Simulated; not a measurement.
# Stack of Al2S2 under alpha-Ga2S3 ferroelectric layer, shifted by two thirds of the diagonal in a perpendicular field, part 2 of 3

Aim: how the stack of Al2S2 under alpha-Ga2S3 ferroelectric layer, shifted by two thirds of the diagonal screens a field along its normal, and what the field does to its bands. A positive field points along +c.

Plane-wave DFT, PBE-D3(BJ), built-in PAW.

So far. Step 2 (Relaxing the slab): The lattice constant a goes from 3.611 to 3.580 Å.

**3. Single point, field 0, start network**

A sawtooth potential applies the field, turning back in the middle of the vacuum. With the dipole correction the typed value is the field outside the slab. The induced dipole is small, so the SCF threshold is tight.

The cell differs from the one that the last finished run ended in (c 58.214 → 31.760 Å).

input.yaml

```yaml
crystal:
  lattice:
    - [3.5795170601, 0.0, 0.0]
    - [-1.7897585301, 3.0999527073, 0.0]
    - [0.0, 0.0, 31.7603629838]
  atoms:
    - { symbol: S, position: [0.3333333333, 0.6666666667, 0.2833720762] }
    - { symbol: Al, position: [0.0, 0.0, 0.3167395682] }
    - { symbol: Al, position: [0.0, 0.0, 0.397805367] }
    - { symbol: S, position: [0.3333333333, 0.6666666667, 0.4310576984] }
    - { symbol: S, position: [0.6666666667, 0.3333333333, 0.5288321929] }
    - { symbol: Ga, position: [0.0, 0.0, 0.5624850434] }
    - { symbol: S, position: [0.0, 0.0, 0.6317834262] }
    - { symbol: Ga, position: [0.3333333333, 0.6666666667, 0.6802378309] }
    - { symbol: S, position: [0.6666666667, 0.3333333333, 0.7166279238] }
kpoints:
  mp_grid: { grid: [18, 18, 1] }
  band_path:
    path: [[0, 0, 0], [0.5, 0, 0], [0.33333333, 0.33333333, 0], [0, 0, 0]]
    npoints: 16
hamiltonian:
  xc: pbe
  dispersion: d3bj
scf:
  occupations: { method: fermi_dirac, width: 0.02585 }
  convergence: { dr2_threshold: 1.0e-10 }
efield:
  axis: 3
  dipole_correction: true
  ramp_position: 0.97
  ramp_width: 0.06
  amplitude: 0
output:
  dos: { projected: true, e_range: [-6, 5] }
  bader: true
  write_potential: true
  write_density: true
  volumetric_format: npy
  elf: true
```

Command:

```sh
$ dft run input.yaml --threads 4 --pin off --max-ram 6144MiB --backend cpu --events-out ev --progress --plain --runs-dir out
```

Numbers of over 12 decimals in the logs are rounded to 6 here.

Output:

```text
[...]
Crystal: 9 atoms, lattice volume = 352.424 Å³
Basis set: ecut = 420 eV, 6773 PW (Γ)
Bands: 40, of which v1, the nominal top of the filled ones, is band 31 counted from 1 (30 counted from 0)
Symmetry: 6 space group operations
[...]
k-points: 37 of 324 (time reversal used)
[...]
SCF iter   1: F=—  HF=-13160.108834 eV  |F-HF|=—  |Δ(HF+E_count)|=         —  Δρ=1.75e-3  dr2=4.38e-2  ethr=1.77e-3  p=-0.048 e·Å  D=-2.45e-2 V/Å  ΔV_dip=0.78 eV  dr2_dipole=2.08e-2  V_vac-E_F(+/−)=5.96/5.18 eV  ⟨swp⟩=10.4  Hψ=8568  notcnv=0  defer=12
efield: sawtooth ramp at fractional position 0.9700 (set: `efield.ramp_position`, or a place that a band, a saddle search or an elastic batch's reference lends), width 0.0600; the density the first Hamiltonian is built on has a dipole p = -0.048 e·Å; the dipole correction subtracts the counter field D = -2.45e-2 V/Å, which shifts the + side's vacuum level by +0.78 eV against the − side's; the planar-averaged density in the ramp window peaks in size at 8.7e-6 e/Å³
[...]
SCF iter   2: F=—  HF=-13160.101935 eV  |F-HF|=—  |Δ(HF+E_count)|=   6.90e-3  Δρ=9.97e-4  dr2=2.01e-2  ethr=7.06e-5  p=-0.106 e·Å  D=-5.42e-2 V/Å  ΔV_dip=1.72 eV  dr2_dipole=8.37e-3  V_vac-E_F(+/−)=6.33/4.61 eV  ⟨swp⟩=3.9  Hψ=2758  notcnv=0  defer=104
[...]
SCF iter  11: F=-13160.099943 eV  HF=-13160.099943 eV  |F-HF|=9.82e-11  |Δ(HF+E_count)|=  3.87e-10  Δρ=1.33e-7  dr2=6.45e-11  ethr=1.00e-12  p=-0.091 e·Å  D=-4.69e-2 V/Å  ΔV_dip=1.49 eV  dr2_dipole=5.06e-13  V_vac-E_F(+/−)=6.19/4.70 eV  ⟨swp⟩=14.9  Hψ=5879  notcnv=0
SCF 1 converged in 11 iterations: F = -13160.099943 eV  dr2 = 6.45e-11
[...]
NSCF: frozen V_eff on 49 k-points
efield: sawtooth ramp at fractional position 0.9700 (kept from the solve that this one continues, or follows in the run), width 0.0600; the density the first Hamiltonian is built on has a dipole p = -0.091 e·Å; the dipole correction subtracts the counter field D = -4.69e-2 V/Å, which shifts the + side's vacuum level by +1.49 eV against the − side's; the planar-averaged density in the ramp window peaks in size at 1.0e-6 e/Å³
[...]
SCF converged after 11 iterations
Free energy (F): -13160.099943 eV
[...]
Internal energy: -13160.099943 eV  (E = F + TS)
E sigma→0 (E₀):  -13160.099943 eV
Fermi energy:    0.815147 eV
Dipole field:    D = -0.046928 V/Å  (p = -0.091399 e·Å, saw-weighted, corrected)
Work function:   Φ+ = 6.1912 eV   Φ− = 4.7008 eV
Levels:          The Fermi level and band energies are counted from a zero that moves with the ramp; work functions are not
[...]
--- Band table (eV; the first three rows and the last of 37) ---
  k-point 0: bands = [... 27 lower, -0.0521, -0.0521, 0.0694, 0.0694, 2.1164, 2.9017, 3.4384, 3.5133, ... 5 higher]
  k-point 1: bands = [... 27 lower, -0.3737, -0.2221, 0.0078, 0.1704, 2.3048, 3.0748, 3.6017, 3.6873, ... 5 higher]
  k-point 2: bands = [... 27 lower, -0.5670, -0.4876, -0.2855, 0.2422, 2.6864, 3.4522, 3.8713, 3.9183, ... 5 higher]
  k-point 36: bands = [... 27 lower, -2.3215, -1.7427, -1.3611, -0.2327, 1.4827, 2.6983, 3.3641, 3.8015, ... 5 higher]
--- Bader charges: 9 sites ---
  site symbol  charge [e]  shift [e] shared [e]
     0      S     -1.5283     0.0000    -1.5317
     1     Al      1.8142     0.2398     1.5311
     2     Al      1.8170     0.2423     1.5329
     3      S     -1.5283     0.0000    -1.5318
     4      S     -0.8155     0.0029    -0.8155
     5     Ga      1.1893     0.0047     1.1893
     6      S     -0.8829     0.0014    -0.8829
     7     Ga      1.2758     0.0016     1.2758
     8      S     -0.7673     0.0019    -0.7673
  maxima off the nuclei: 2, with 0.5741 electrons
  on the straight line to a nucleus their density falls by 9.5e-5 to 1.3e-4 of itself; PAW files or a low cutoff
  can make one that falls by little (a run on other files and one at a higher cutoff tell): if they did, read the shared
  charge, to which what the maxima have on the atom's side is counted
  estimated error of the sums over rays = 5.4e-4 e
```

The job ended after 52 s (4 threads of Arm Neoverse V1, shared host; peak memory 0.95 GiB; 3.4 min of CPU time).

The column dr2 measures how far the density is from self-consistency, as an energy; F and HF (Harris–Foulkes) agree once it is small.

This step gave:

| Quantity | Value |
| --- | --- |
| gap on the k-mesh | 1.102 eV |
| dipole along the normal | -0.09140 e·Å |
| gap along the path | 1.099 eV |
| smallest direct gap along the path | 1.397 eV |
| step between the vacuum levels | 1.490 eV |
| ionisation energy, upper face | 6.754 eV |
| electron affinity, upper face | 5.655 eV |
| ionisation energy, lower face | 5.264 eV |
| gap, the smaller of path and mesh | 1.099 eV |

Running mean over a fixed 2.8 Å (it still follows the layers) of the planar mean; the ramp of the sawtooth is left out. The electron's electrostatic potential energy less the Fermi level by z:

| z (Å) | electron's electrostatic potential energy less the Fermi level (eV) |
| --- | --- |
| 4 | 4.70 |
| 5 | 4.70 |
| 6 | 4.67 |
| 7 | 3.94 |
| 8 | -0.127 |
| 9 | -4.00 |
| 10 | -4.69 |
| 11 | -2.37 |
| 12 | -2.95 |
| 13 | -5.13 |
| 14 | -3.10 |
| 15 | 0.0389 |
| 16 | -1.40 |
| 17 | -4.88 |
| 18 | -4.47 |
| 19 | -2.84 |
| 20 | -2.37 |
| 21 | -4.59 |
| 22 | -4.65 |
| 23 | -1.73 |
| 24 | 2.65 |
| 25 | 5.85 |
| 26 | 6.18 |
| 27 | 6.19 |
| 28 | 6.19 |

The density of states has structure finer than the step of the table below, so its rows give means over 0.25 eV, whole bins alone (the curve runs from -6 to 2.52 eV). Peaks (eV: height): -4.840: 12.6, -4.620: 12.2, -4.040: 10.1, -3.460: 9.71, -3.240: 10.9, -1.510: 22.8, -1.090: 11.3.

Density of states against energy, zero at the Fermi level of the run, which the smearing sets inside the gap; means over each step:

| energy (eV) | density of states (states/eV a cell) |
| --- | --- |
| -5.75 | 1.19 |
| -5.50 | 1.72 |
| -5.25 | 2.02 |
| -5.00 | 5.72 |
| -4.75 | 7.19 |
| -4.50 | 5.84 |
| -4.25 | 6.49 |
| -4.00 | 7.56 |
| -3.75 | 6.99 |
| -3.50 | 8.17 |
| -3.25 | 5.63 |
| -3.00 | 5.99 |
| -2.75 | 4.39 |
| -2.50 | 3.06 |
| -2.25 | 3.68 |
| -2.00 | 4.38 |
| -1.75 | 3.99 |
| -1.50 | 7.54 |
| -1.25 | 2.65 |
| -1.00 | 4.85 |
| -0.75 | 2.60 |
| -0.50 | 0.311 |
| -0.25 | 0 |
| 0.00 | 0 |
| 0.25 | 0 |
| 0.50 | 0.228 |
| 0.75 | 1.73 |
| 1.00 | 1.63 |
| 1.25 | 1.31 |
| 1.50 | 1.74 |
| 1.75 | 2.44 |
| 2.00 | 4.49 |
| 2.25 | 4.56 |

Projected DOS per atom over height of the atomic layer and energy from the Fermi level. Layers: S Al Al S S Ga S Ga S from below.

Ten even steps from '_' (0.00 states/eV) to '@' (2.33 states/eV), each cell a mean:
```
__....__::==......
__....__::==..::..
__________..__..__
__....____________
....::..__________
__________________
__________________
__________________
____________++__==
____________**__##
::....::..__==__@@
..::::..____--__==
__....__..__--..--
..____..==__==..--
==____++**..::..::
%%....##**......::
%%....##==..::....
++....====..--..::
==....====::--....
--....==--..::....
..____....________
__________________
```
Columns: height of the atomic layer (Å) from 9 to 22.8 (not evenly spaced); rows upwards: energy from the Fermi level (eV) from -5.96 to 2.5.

The electronic bands at the labelled points (eV, zero at the Fermi level of the run, which the smearing sets inside the gap):

| point | band 28 | band 29 | band 30 | band 31 | band 32 | band 33 | band 34 | band 35 |
| --- | --- | --- | --- | --- | --- | --- | --- | --- |
| Γ | -0.87 | -0.87 | -0.75 | -0.75 | 1.30 | 2.09 | 2.62 | 2.70 |
| halfway | -2.02 | -1.53 | -1.45 | -0.64 | 1.82 | 1.98 | 2.61 | 2.76 |
| M | -2.66 | -2.27 | -1.48 | -0.86 | 0.54 | 1.23 | 1.67 | 1.99 |
| halfway | -3.01 | -2.20 | -1.94 | -1.10 | 0.87 | 1.88 | 2.28 | 2.94 |
| K | -3.14 | -2.56 | -2.18 | -1.05 | 0.67 | 1.88 | 2.55 | 2.99 |
| halfway | -1.79 | -1.53 | -1.43 | -1.18 | 2.12 | 2.42 | 2.96 | 3.49 |
| Γ | -0.87 | -0.87 | -0.75 | -0.75 | 1.30 | 2.09 | 2.62 | 2.70 |

Electrostatic potential energy in the ca plane at fractional y = 1.000, with atoms of Al and Ga and S within 0.2 Å of it. With pseudopotentials it is smooth inside the atoms' cores, unlike the true potential.

Ten even steps from '0' (-24 eV) to '9' (6 eV), each cell a mean:
```
32542674254257899998850000350000388999999999
53224776322478999998873112674113788889999999
76667888766778899998877667888778877888899999
77888888887777899998777888899998876777789999
77888998888767899998767888999998766667789999
77778888777777899998777778899888877777899999
65346887534678899998875335787546788888999999
42323675222268899998861001462000588899999999
23652573365257899998740000240000278999999999
```
Columns run along c (16.0 Å, from fractional 0.29 to 0.80 of the cell; values clipped at the 3rd and 97th percentile), rows up along a (3.6 Å). Atoms in or near the plane, at fractional coordinates: Al at (0.32, 0.00), Al at (0.40, 0.00), Ga at (0.56, 0.00), S at (0.63, 0.00).

Valence density in the ca plane at fractional y = 1.000, with atoms of Al and Ga and S within 0.2 Å of it. It is the smooth field of the valence electrons, not physical close to the nuclei.

Ten steps, logarithmic in the rise over the least value, from '0' (0 e/Å³) to '9' (32 e/Å³), each cell a mean:
```
00001111000000000000013785223223210000000000
11001111000110000000012332112232110000000000
11100000001111000000111110001111101111000000
11000000001111000001111100000000011111100000
11000000001111100001111100000000011122110000
11100000001111000000111100000011011111100000
11100000001110000000011111111222100000000000
00001111000000000000012553122333210000000000
00001111000000000000014996223212210000000000
```
Columns run along c (16.0 Å, from fractional 0.29 to 0.80 of the cell), rows up along a (3.6 Å). Atoms in or near the plane, at fractional coordinates: Al at (0.32, 0.00), Al at (0.40, 0.00), Ga at (0.56, 0.00), S at (0.63, 0.00).

ELF in the ca plane at fractional y = 1.000, with atoms of Al and Ga and S within 0.2 Å of it. It is the smooth field of the valence electrons, not physical close to the nuclei.

Values in units of 1e-1, 5 rows by 16 columns, each cell a mean:
```
2.5 5.0 9.2 1.7 3.1 0.8 0.3 1.9 1.4 3.2 6.8 7.0 1.9 1.0 0.6 0.1
6.8 3.8 4.7 4.8 7.0 3.4 1.6 5.8 4.1 2.1 5.4 5.3 2.6 5.8 4.7 1.1
6.7 2.0 1.2 4.4 7.4 4.7 2.5 7.2 5.3 0.9 1.3 1.8 3.0 7.7 6.8 2.1
6.3 4.6 6.6 4.4 6.4 2.6 1.1 4.7 3.3 2.7 6.8 6.8 2.3 4.4 3.3 0.7
1.6 4.9 9.4 1.3 1.9 0.5 0.2 1.5 1.2 3.1 5.9 6.0 1.9 0.5 0.3 0.0
```
Columns run along c (16.0 Å, from fractional 0.29 to 0.80 of the cell), rows up along a (3.6 Å). Atoms in or near the plane, at fractional coordinates: Al at (0.32, 0.00), Al at (0.40, 0.00), Ga at (0.56, 0.00), S at (0.63, 0.00).

The gap is 1.10 eV, with the valence edge 6.75 eV and the conduction edge 5.65 eV under the upper vacuum level.

**4. Atoms held, field 0.03 V/Å**

Changes to input.yaml since step 3:

```diff
@@ -31,6 +31,4 @@
   ramp_width: 0.06
-  amplitude: 0
+  amplitude: 0.03
 output:
-  dos: { projected: true, e_range: [-6, 5] }
-  bader: true
   write_potential: true
@@ -38,2 +36 @@
   volumetric_format: npy
-  elf: true
```

Output:

```text
[...]
Crystal: 9 atoms, lattice volume = 352.424 Å³
Basis set: ecut = 420 eV, 6773 PW (Γ)
Bands: 40, of which v1, the nominal top of the filled ones, is band 31 counted from 1 (30 counted from 0)
Symmetry: 6 space group operations
[...]
k-points: 37 of 324 (time reversal used)
[...]
k-point 0: bands = [... 27 lower, -0.0263, -0.0263, 0.0969, 0.0969, 2.1310, 2.8785, 3.4565, 3.4975, ... 5 higher]
  k-point 1: bands = [... 27 lower, -0.3464, -0.1956, 0.0341, 0.1972, 2.3198, 3.0512, 3.6238, 3.6672, ... 5 higher]
  k-point 2: bands = [... 27 lower, -0.5728, -0.4609, -0.2597, 0.2687, 2.7028, 3.4276, 3.8870, 3.9039, ... 5 higher]
  k-point 36: bands = [... 27 lower, -2.3036, -1.7170, -1.3848, -0.2042, 1.4583, 2.7199, 3.3776, 3.7798, ... 5 higher]
[key lines of the parts left out:]
SCF converged after 15 iterations
Free energy (F): -13160.097581 eV
Fermi energy:    0.816744 eV
Dipole field:    D = -0.033927 V/Å  (p = -0.066076 e·Å, saw-weighted, corrected)
```

The job ended after 31 s (4 threads; peak memory 0.93 GiB).

The dipole is -0.0661 e·Å, 0.0253 e·Å from its value without field, and the gap 1.049 eV.

**5. Atoms held, field -0.03 V/Å**

Changes to input.yaml since step 4:

```diff
@@ -31,3 +31,3 @@
   ramp_width: 0.06
-  amplitude: 0.03
+  amplitude: -0.03
 output:
```

Output:

```text
[...]
Crystal: 9 atoms, lattice volume = 352.424 Å³
Basis set: ecut = 420 eV, 6773 PW (Γ)
Bands: 40, of which v1, the nominal top of the filled ones, is band 31 counted from 1 (30 counted from 0)
Symmetry: 6 space group operations
[...]
k-points: 37 of 324 (time reversal used)
[...]
k-point 0: bands = [... 27 lower, -0.0781, -0.0781, 0.0419, 0.0419, 2.1016, 2.9248, 3.4139, 3.5355, ... 5 higher]
  k-point 1: bands = [... 27 lower, -0.4011, -0.2487, -0.0186, 0.1436, 2.2894, 3.0984, 3.5764, 3.7105, ... 5 higher]
  k-point 2: bands = [... 27 lower, -0.5586, -0.5144, -0.3112, 0.2156, 2.6698, 3.4766, 3.8465, 3.9419, ... 5 higher]
  k-point 36: bands = [... 27 lower, -2.3393, -1.7686, -1.3372, -0.2613, 1.5070, 2.6766, 3.3501, 3.8231, ... 5 higher]
[key lines of the parts left out:]
SCF converged after 16 iterations
Free energy (F): -13160.103065 eV
Fermi energy:    0.813447 eV
Dipole field:    D = -0.059928 V/Å  (p = -0.116717 e·Å, saw-weighted, corrected)
```

Run time: 32 s. Hardware: 4 threads; peak memory 0.92 GiB; 2.1 min of CPU time.

The dipole is -0.117 e·Å, -0.0253 e·Å from its value without field, and the gap 1.149 eV.

**6. Single point, field 0.15 V/Å**

Changes to input.yaml since step 5:

```diff
@@ -29,5 +29,5 @@
   dipole_correction: true
-  ramp_position: 0.97
-  ramp_width: 0.06
-  amplitude: -0.03
+  ramp_position: 0.9606
+  ramp_width: 0.0787
+  amplitude: 0.15
 output:
```

Output:

```text
[...]
Crystal: 9 atoms, lattice volume = 352.424 Å³
Basis set: ecut = 420 eV, 6773 PW (Γ)
Bands: 40, of which v1, the nominal top of the filled ones, is band 31 counted from 1 (30 counted from 0)
Symmetry: 6 space group operations
[...]
k-points: 37 of 324 (time reversal used)
[...]
k-point 0: bands = [... 27 lower, 0.0751, 0.0751, 0.2076, 0.2076, 2.1854, 2.7865, 3.3861, 3.5785, ... 5 higher]
  k-point 1: bands = [... 27 lower, -0.2380, -0.0907, 0.1394, 0.3042, 2.3763, 2.9569, 3.5625, 3.7379, ... 5 higher]
  k-point 2: bands = [... 27 lower, -0.5614, -0.3549, -0.1556, 0.3745, 2.7655, 3.3270, 3.7968, 4.0003, ... 5 higher]
  k-point 36: bands = [... 27 lower, -2.2321, -1.6196, -1.4752, -0.0908, 1.3605, 2.8042, 3.4266, 3.6931, ... 5 higher]
[key lines of the parts left out:]
SCF converged after 17 iterations
Free energy (F): -13160.095733 eV
Fermi energy:    0.822344 eV
Dipole field:    D = 0.018116 V/Å  (p = 0.035284 e·Å, saw-weighted, corrected)
```

Run time: 33 s. Hardware: 4 threads; peak memory 0.93 GiB.

The dipole is 0.0353 e·Å, 0.127 e·Å from its value without field, and the gap 0.850 eV.

**7. Atoms held, field 0.25 V/Å**

Changes to input.yaml since step 6:

```diff
@@ -31,3 +31,3 @@
   ramp_width: 0.0787
-  amplitude: 0.15
+  amplitude: 0.25
 output:
```

Output:

```text
[...]
Crystal: 9 atoms, lattice volume = 352.424 Å³
Basis set: ecut = 420 eV, 6773 PW (Γ)
Bands: 40, of which v1, the nominal top of the filled ones, is band 31 counted from 1 (30 counted from 0)
Symmetry: 6 space group operations
[...]
k-points: 37 of 324 (time reversal used)
[...]
k-point 0: bands = [... 27 lower, 0.1569, 0.1569, 0.2998, 0.2998, 2.2229, 2.7127, 3.3093, 3.6646, ... 5 higher]
  k-point 1: bands = [... 27 lower, -0.1494, -0.0050, 0.2264, 0.3926, 2.4158, 2.8806, 3.4854, 3.8234, ... 5 higher]
  k-point 2: bands = [... 27 lower, -0.5119, -0.2681, -0.0693, 0.4616, 2.8119, 3.2418, 3.7184, 4.0838, ... 5 higher]
  k-point 36: bands = [... 27 lower, -2.1727, -1.5923, -1.4980, 0.0026, 1.2787, 2.8708, 3.4586, 3.6216, ... 5 higher]
[key lines of the parts left out:]
SCF converged after 17 iterations
Free energy (F): -13160.103488 eV
Fermi energy:    0.825806 eV
Dipole field:    D = 0.061538 V/Å  (p = 0.119852 e·Å, saw-weighted, corrected)
```

Elapsed: 34 s, on 4 threads; peak memory 0.92 GiB.

The dipole is 0.120 e·Å, 0.211 e·Å from its value without field, and the gap 0.684 eV.

**8. Atoms held, field -0.25 V/Å**

Changes to input.yaml since step 7:

```diff
@@ -31,4 +31,6 @@
   ramp_width: 0.0787
-  amplitude: 0.25
+  amplitude: -0.25
 output:
+  dos: { projected: true, e_range: [-6, 5] }
+  bader: true
   write_potential: true
@@ -36 +38,2 @@
   volumetric_format: npy
+  elf: true
```

Output:

```text
[...]
Crystal: 9 atoms, lattice volume = 352.424 Å³
Basis set: ecut = 420 eV, 6773 PW (Γ)
Bands: 40, of which v1, the nominal top of the filled ones, is band 31 counted from 1 (30 counted from 0)
Symmetry: 6 space group operations
[...]
k-points: 37 of 324 (time reversal used)
[...]
3      S     -1.5336     0.0000    -1.5352
     4      S     -0.8070     0.0029    -0.8070
     5     Ga      1.1902     0.0046     1.1902
     6      S     -0.8848     0.0014    -0.8848
     7     Ga      1.2778     0.0016     1.2778
     8      S     -0.7806     0.0019    -0.7806
  maxima off the nuclei: 1, with 0.2841 electrons
[...]
charge, to which what the maxima have on the atom's side is counted
  estimated error of the sums over rays = 5.2e-4 e
[key lines of the parts left out:]
SCF converged after 16 iterations
Free energy (F): -13160.149162 eV
Fermi energy:    0.796735 eV
Dipole field:    D = -0.155237 V/Å  (p = -0.302342 e·Å, saw-weighted, corrected)
```

It took 56 s on 4 threads; peak memory 0.95 GiB.

The dipole is -0.302 e·Å, -0.211 e·Å from its value without field, and the gap 1.507 eV.

(Part 2 of 3 ends here.)

[Logs are printed without paths, hosts, clocks, repeated set-up lines and the standing remarks that a program may print on its own settings, such as how far it seeks lower states.]

[Hosts, paths, dates, database ids (printed as entryN), source tags and the programs' standing remarks are cut or masked in the printed files.]

[Maps of the electrostatic potential energy from the program leave out the sawtooth potential of an applied field or a dipole correction, so their vacuum need not be flat; planar profiles and work functions include it.]
